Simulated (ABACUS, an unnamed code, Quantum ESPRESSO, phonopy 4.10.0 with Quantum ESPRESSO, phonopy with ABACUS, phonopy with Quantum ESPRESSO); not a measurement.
# KMgBr3 (Pm-3m): zone-centre modes from displaced atoms, part 2 of 2

Is this structure of KMgBr3 (Pm-3m) stable at the zone centre, and do the programs agree?

ABACUS 3.10.1; DFT PBE, scalar-relativistic, plane waves, PseudoDojo norm-conserving pseudopotentials (first level; the others are named where they enter).

So far. Step 4 (Forces on displaced atoms, ABACUS PBE (own cell)): The largest force components lie between 0.0012 and 0.033 eV/Å; forces this small want a tight SCF. Step 5 (From forces to phonons, ABACUS PBE (own cell)): The lowest optical mode at Γ lies at 29 cm⁻¹.

The structure was built from a prototype and need not be the compound's stable phase.

## 6. Relaxing the cell, Quantum ESPRESSO PBE

A level has its own equilibrium cell, which is sought here. Plane waves with PseudoDojo NC potentials: the basis doesn't move with the atoms and converges with the cutoff.

This step: DFT PBE, scalar-relativistic, plane waves, PseudoDojo norm-conserving pseudopotentials (Quantum ESPRESSO 7.5).

relax.py reads:

```python
import os
import numpy as np
from ase.io import read, write
from ase.calculators.espresso import Espresso, EspressoProfile
from ase.constraints import FixSymmetry
from ase.optimize import BFGS
from ase.filters import FrechetCellFilter

def calculator(label):
    return Espresso(profile=EspressoProfile(command='mpirun -n 2 pw.x -nk 2', pseudo_dir=os.path.abspath('pseudo')), directory=label,
                    pseudopotentials={'K': 'K.upf', 'Mg': 'Mg.upf', 'Br': 'Br.upf'}, kpts=(4, 4, 4),
                    input_data=dict(ecutwfc=88.0, ecutrho=352.0, occupations='smearing', smearing='gaussian', degauss=0.002, conv_thr=1e-10,
                                    mixing_beta=0.7, electron_maxstep=200, tprnfor=True, tstress=True))

atoms = read('POSCAR')
atoms.set_constraint(FixSymmetry(atoms, symprec=1e-3))
atoms.calc = calculator('relax')
opt = BFGS(FrechetCellFilter(atoms), trajectory='relax.traj')
if not opt.run(fmax=0.002, steps=80):
    raise RuntimeError('relaxation not converged')
print('cell', atoms.cell.cellpar().round(4), 'volume per atom', round(atoms.get_volume() / len(atoms), 4))
```

POSCAR reads:

```
K  Mg Br
 1.0000000000000000
     5.3611570999999989    0.0000000000000000    0.0000000000000000
     0.0000000000000000    5.3611570999999989    0.0000000000000000
     0.0000000000000000    0.0000000000000000    5.3611570999999989
 K   Mg  Br 
   1   1   3
Direct
  0.0000000000000000  0.0000000000000000  0.0000000000000000
  0.5000000000000000  0.5000000000000000  0.5000000000000000
  0.5000000000000000  0.5000000000000000  0.0000000000000000
  0.5000000000000000  0.0000000000000000  0.5000000000000000
  0.0000000000000000  0.5000000000000000  0.5000000000000000
```

Started as:

```console
$ python relax.py
```

Output:

```text
[clock times left out]
Step          Energy          fmax
BFGS:    0    -3726.247734        0.000113
cell [ 5.3612  5.3612  5.3612 90.     90.     90.    ] volume per atom 30.8181
```

Little changed from the start: no atom moved by 0.005 Å and no cell edge by 0.1 %.

Its volume is that of the first level within 0.05 %. The cutoff is raised for this step, since the stress converges more slowly than the forces and a low one would shrink the cell.

## 7. Forces on displaced atoms, Quantum ESPRESSO PBE (own cell)

forces.py reads:

```python
import os
import numpy as np
from ase.io import read, write
from ase.calculators.espresso import Espresso, EspressoProfile
from glob import glob

def calculator(label):
    return Espresso(profile=EspressoProfile(command='mpirun -n 2 pw.x -nk 2', pseudo_dir=os.path.abspath('pseudo')), directory=label,
                    pseudopotentials={'K': 'K.upf', 'Mg': 'Mg.upf', 'Br': 'Br.upf'}, kpts=(4, 4, 4),
                    input_data=dict(ecutwfc=76.0, ecutrho=304.0, occupations='smearing', smearing='gaussian', degauss=0.002, conv_thr=1e-10,
                                    mixing_beta=0.7, electron_maxstep=200, tprnfor=True, tstress=False))

forces = []
for name in sorted(glob('POSCAR-*')):
    atoms = read(name, format='vasp')
    atoms.calc = calculator(name.replace('POSCAR', 'disp'))
    forces.append(atoms.get_forces())
    print(name, 'energy', round(atoms.get_potential_energy(), 6), 'eV  largest force', round(float(abs(forces[-1]).max()), 5), 'eV/A', flush=True)
np.save('forces.npy', np.array(forces))
```

POSCAR is that of step 6.

displace.py reads:

```python
import phonopy
from phonopy.interface.calculator import read_crystal_structure, write_supercells_with_displacements

cell, info = read_crystal_structure('POSCAR', interface_mode='vasp')
ph = phonopy.Phonopy(cell, supercell_matrix=[1, 1, 1], primitive_matrix='P')
ph.generate_displacements(distance=0.01)
write_supercells_with_displacements('vasp', ph.supercell, ph.supercells_with_displacements)
ph.save('phonopy_disp.yaml')
print(len(ph.supercells_with_displacements), 'displaced supercells of', len(ph.supercell), 'atoms')
```

Started as:

```console
$ python displace.py
$ python forces.py
```

Output:

```text
POSCAR-001 energy -3726.241877 eV  largest force 0.00119 eV/A
POSCAR-002 energy -3726.241738 eV  largest force 0.02685 eV/A
POSCAR-003 energy -3726.241747 eV  largest force 0.03324 eV/A
```

The largest force components lie between 0.0012 and 0.033 eV/Å; forces this small want a tight SCF.

## 8. Force constants by phonopy, Quantum ESPRESSO PBE (own cell)

phonons.py reads:

```python
import numpy as np
import phonopy

ph = phonopy.load('phonopy_disp.yaml', produce_fc=False, is_nac=False)
f = np.load('forces.npy')
ph.forces = f - f.mean(axis=1, keepdims=True)
ph.produce_force_constants()
ph.symmetrize_force_constants()
ph.run_qpoints([[0, 0, 0]])
print('THz', np.round(ph.qpoints.frequencies[0], 3))
ph.set_irreps([0, 0, 0], degeneracy_tolerance=0.05)
ph.show_irreps()
```

Started as:

```console
$ python phonons.py
```

Output:

```text
THz [-0.    -0.     0.     0.872  0.872  0.872  1.312  1.312  1.312  2.889
  2.889  2.889  5.916  5.916  5.916]

-------------------------------
  Irreducible representations
-------------------------------
q-point: [0. 0. 0.]
Point group: m-3m
Point group at q-point: m-3m

Original rotation matrices:

     1         2         3         4         5         6
 --------  --------  --------  --------  --------  --------
  1  0  0  -1  0  0   0 -1  0   0  1  0  -1  0  0   1  0  0
  0  1  0   0 -1  0   1  0  0  -1  0  0   0 -1  0   0  1  0
  0  0  1   0  0 -1   0  0  1   0  0 -1   0  0  1   0  0 -1

     7         8         9        10        11        12
 --------  --------  --------  --------  --------  --------
  0  1  0   0 -1  0   1  0  0  -1  0  0   0 -1  0   0  1  0
 -1  0  0   1  0  0   0 -1  0   0  1  0  -1  0  0   1  0  0
  0  0  1   0  0 -1   0  0 -1   0  0  1   0  0 -1   0  0  1

    13        14        15        16        17        18
 --------  --------  --------  --------  --------  --------
 -1  0  0   1  0  0   0  1  0   0 -1  0   0  0  1   0  0 -1
  0  1  0   0 -1  0   1  0  0  -1  0  0   1  0  0  -1  0  0
  0  0 -1   0  0  1   0  0 -1   0  0  1   0  1  0   0 -1  0

    19        20        21        22        23        24
 --------  --------  --------  --------  --------  --------
  0  0  1   0  0 -1   0  0  1   0  0 -1   0  0  1   0  0 -1
  0 -1  0   0  1  0  -1  0  0   1  0  0   0  1  0   0 -1  0
  1  0  0  -1  0  0   0 -1  0   0  1  0  -1  0  0   1  0  0

    25        26        27        28        29        30
 --------  --------  --------  --------  --------  --------
  0  0 -1   0  0  1   0  0 -1   0  0  1   0  0 -1   0  0  1
  1  0  0  -1  0  0   0 -1  0   0  1  0  -1  0  0   1  0  0
  0 -1  0   0  1  0  -1  0  0   1  0  0   0  1  0   0 -1  0

    31        32        33        34        35        36
 --------  --------  --------  --------  --------  --------
  0  0 -1   0  0  1   0  1  0   0 -1  0   1  0  0  -1  0  0
[...]
37        38        39        40        41        42
 --------  --------  --------  --------  --------  --------
[...]
43        44        45        46        47        48
 --------  --------  --------  --------  --------  --------
[...]
Transformation matrix:

 1.000  0.000  0.000
 0.000  1.000  0.000
 0.000  0.000  1.000

Rotation matrices after transformation matrix:

     E         i        C4        S4       C4^2       sgh
 --------  --------  --------  --------  --------  --------
[...]
C4        S4       C4^2       sgh       C2        sgd
 --------  --------  --------  --------  --------  --------
[...]
C4^2       sgh       C2        sgd       C3        S6
 --------  --------  --------  --------  --------  --------
[...]
C2        sgd       C3        S6        C4        S4
 --------  --------  --------  --------  --------  --------
[...]
C3        S6        C2        sgd       C3        S6
 --------  --------  --------  --------  --------  --------
[...]
C4        S4        C3        S6        C4        S4
 --------  --------  --------  --------  --------  --------
[...]
0  1  0   0 -1  0   0  0  1   0  0 -1   0  0  1   0  0 -1
  1  0  0  -1  0  0   1  0  0  -1  0  0   0 -1  0   0  1  0

    C3        S6        C2        sgd       C3        S6
 --------  --------  --------  --------  --------  --------
  0 -1  0   0  1  0  -1  0  0   1  0  0   0 -1  0   0  1  0
  0  0  1   0  0 -1   0  0  1   0  0 -1   0  0 -1   0  0  1
 -1  0  0   1  0  0   0  1  0   0 -1  0   1  0  0  -1  0  0

    C2        sgd       C3        S6        C4        S4
 --------  --------  --------  --------  --------  --------
 -1  0  0   1  0  0   0  1  0   0 -1  0   1  0  0  -1  0  0
  0  0 -1   0  0  1   0  0 -1   0  0  1   0  0 -1   0  0  1
  0 -1  0   0  1  0  -1  0  0   1  0  0   0  1  0   0 -1  0

Character table:

  1 (  -0.000): T1u
    ( 3,   0.0) ( 3, 180.0) ( 1,   0.0) ( 1, 180.0) ( 1, 180.0) ( 1,   0.0)
    ( 1,   0.0) ( 1, 180.0) ( 1, 180.0) ( 1,   0.0) ( 1, 180.0) ( 1,   0.0)
    ( 1, 180.0) ( 1,   0.0) ( 1, 180.0) ( 1,   0.0) ( 0,   0.0) ( 0,   0.0)
    ( 1, 180.0) ( 1,   0.0) ( 0,   0.0) ( 0,   0.0) ( 1,   0.0) ( 1, 180.0)
    ( 0,   0.0) ( 0,   0.0) ( 1, 180.0) ( 1,   0.0) ( 0,   0.0) ( 0,   0.0)
    ( 1,   0.0) ( 1, 180.0) ( 0,   0.0) ( 0,   0.0) ( 1,   0.0) ( 1, 180.0)
    ( 0,   0.0) ( 0,   0.0) ( 1, 180.0) ( 1,   0.0) ( 0,   0.0) ( 0,   0.0)
    ( 1, 180.0) ( 1,   0.0) ( 0,   0.0) ( 0,   0.0) ( 1,   0.0) ( 1, 180.0)

  4 (   0.872): T1u
    ( 3,   0.0) ( 3, 180.0) ( 1,   0.0) ( 1, 180.0) ( 1, 180.0) ( 1,   0.0)
    ( 1,   0.0) ( 1, 180.0) ( 1, 180.0) ( 1,   0.0) ( 1, 180.0) ( 1,   0.0)
    ( 1, 180.0) ( 1,   0.0) ( 1, 180.0) ( 1,   0.0) ( 0,   0.0) ( 0,   0.0)
    ( 1, 180.0) ( 1,   0.0) ( 0,   0.0) ( 0,   0.0) ( 1,   0.0) ( 1, 180.0)
    ( 0,   0.0) ( 0,   0.0) ( 1, 180.0) ( 1,   0.0) ( 0,   0.0) ( 0,   0.0)
    ( 1,   0.0) ( 1, 180.0) ( 0,   0.0) ( 0,   0.0) ( 1,   0.0) ( 1, 180.0)
    ( 0,   0.0) ( 0,   0.0) ( 1, 180.0) ( 1,   0.0) ( 0,   0.0) ( 0,   0.0)
    ( 1, 180.0) ( 1,   0.0) ( 0,   0.0) ( 0,   0.0) ( 1,   0.0) ( 1, 180.0)

  7 (   1.312): T2u
[...]
10 (   2.889): T1u
[...]
13 (   5.916): T1u
    ( 3,   0.0) ( 3, 180.0) ( 1,   0.0) ( 1, 180.0) ( 1, 180.0) ( 1,   0.0)
    ( 1,   0.0) ( 1, 180.0) ( 1, 180.0) ( 1,   0.0) ( 1, 180.0) ( 1,   0.0)
    ( 1, 180.0) ( 1,   0.0) ( 1, 180.0) ( 1,   0.0) ( 0,   0.0) ( 0,   0.0)
    ( 1, 180.0) ( 1,   0.0) ( 0,   0.0) ( 0,   0.0) ( 1,   0.0) ( 1, 180.0)
    ( 0,   0.0) ( 0,   0.0) ( 1, 180.0) ( 1,   0.0) ( 0,   0.0) ( 0,   0.0)
    ( 1,   0.0) ( 1, 180.0) ( 0,   0.0) ( 0,   0.0) ( 1,   0.0) ( 1, 180.0)
    ( 0,   0.0) ( 0,   0.0) ( 1, 180.0) ( 1,   0.0) ( 0,   0.0) ( 0,   0.0)
    ( 1, 180.0) ( 1,   0.0) ( 0,   0.0) ( 0,   0.0) ( 1,   0.0) ( 1, 180.0)
```

Numbers from this step:

* lowest optical zone-centre mode: 29.09 cm⁻¹

No LO-TO term; unit eigenvectors of the mass-weighted matrix. The modes at Γ (shares of kinetic energy by element, %):

```tsv
mode	frequency (cm⁻¹)	symmetry	K %	Mg %	Br %
1	0.0	T1u	13	8	79
2	0.0	T1u	13	8	79
3	0.0	T1u	13	8	79
4	29.1	T1u	84	0	16
5	29.1	T1u	84	0	16
6	29.1	T1u	84	0	16
7	43.8	T2u	0	0	100
8	43.8	T2u	0	0	100
9	43.8	T2u	0	0	100
10	96.4	T1u	3	25	72
11	96.4	T1u	3	25	72
12	96.4	T1u	3	25	72
13	197.3	T1u	0	67	33
14	197.3	T1u	0	67	33
15	197.3	T1u	0	67	33
```

The highest optical mode goes from 197.3 cm⁻¹ in the first level to 197.3 cm⁻¹ in its own cell, of the same volume.

## 9. Side by side: ABACUS PBE PseudoDojo 76 (own cell) and Quantum ESPRESSO PBE PseudoDojo 76 (own cell)

Modes are matched by rank at each shared wavevector, so modes of unlike symmetry can be paired where their order differs.

Numbers from this step:

- root-mean-square difference: 0.17 cm⁻¹
- largest difference: 0.34 cm⁻¹

Mode numbers are those of the first run; the acoustic modes at Γ are left out. Frequencies side by side, by row:

```tsv
q (reciprocal lattice)	mode	ABACUS PBE PseudoDojo 76 (own cell) (cm⁻¹)	Quantum ESPRESSO PBE PseudoDojo 76 (own cell) (cm⁻¹)
0 0 0	4	29.43	29.09
0 0 0	5	29.43	29.09
0 0 0	6	29.43	29.09
0 0 0	7	43.72	43.75
0 0 0	8	43.72	43.75
0 0 0	9	43.72	43.75
0 0 0	10	96.3	96.37
0 0 0	11	96.3	96.37
0 0 0	12	96.3	96.37
0 0 0	13	197.3	197.3
0 0 0	14	197.3	197.3
0 0 0	15	197.3	197.3
```

The largest difference on the solved modes is 0.34 cm⁻¹, 0.17 % of the first level's highest frequency.

## 10. All levels side by side

Results are set side by side.

Optical modes at the zone centre, no LO-TO term. Levels:

```tsv
level	volume (Å³/atom)	highest (cm⁻¹)	median (cm⁻¹)	lowest optical (cm⁻¹)	imaginary modes
ABACUS PBE PseudoDojo 76 (own cell)	30.82	197.3	70	29.4	0
Quantum ESPRESSO PBE PseudoDojo 76 (own cell)	30.82	197.3	70.1	29.1	0
```

The highest mode spans 197.3 to 197.3 cm⁻¹ over the rows.

## 11. Summary of results

```yaml
space_group_after_relaxation: Pm-3m
highest_and_lowest_optical_mode_abacus_pbe_pseudodojo_76_own_cell: 197 and 29 cm⁻¹
highest_and_lowest_optical_mode_quantum_espresso_pbe_pseudodojo_76_own_cell: 197 and 29 cm⁻¹
highest_optical_zone_centre_mode_no_lo_to_term_first_level: 197.3 cm⁻¹
```

With ABACUS PBE the optical modes of KMgBr3 at the zone centre run from 29 to 197 cm⁻¹, so it is stable at Γ. Without the LO-TO term the highest polar mode is the transverse one. Each in its own relaxed cell, Quantum ESPRESSO PBE PseudoDojo 76 misses ABACUS PBE PseudoDojo 76 by 0.086 % of its highest frequency (root mean square). Where modes are paired by rank, a crossing of modes can hide larger changes than these shares show. No row of the table has an imaginary mode at the zone centre; other wavevectors were not solved. No LO-TO term was added to the displaced-cell results, so polar modes near Γ lack their splitting. These are harmonic frequencies at zero temperature: anharmonic shifts and linewidths and thermal expansion are left out. The structure is a hypothetical one, built on a prototype.

[Host names and launcher messages were left out of these logs when they were recorded.]

[Logs are printed without paths, hosts, clocks, repeated set-up lines and the standing remarks that a program may print on its own settings, such as how far it seeks lower states.]

[Hosts, paths, dates, database ids (printed as entryN), source tags and the programs' standing remarks are cut or masked in the printed files.]
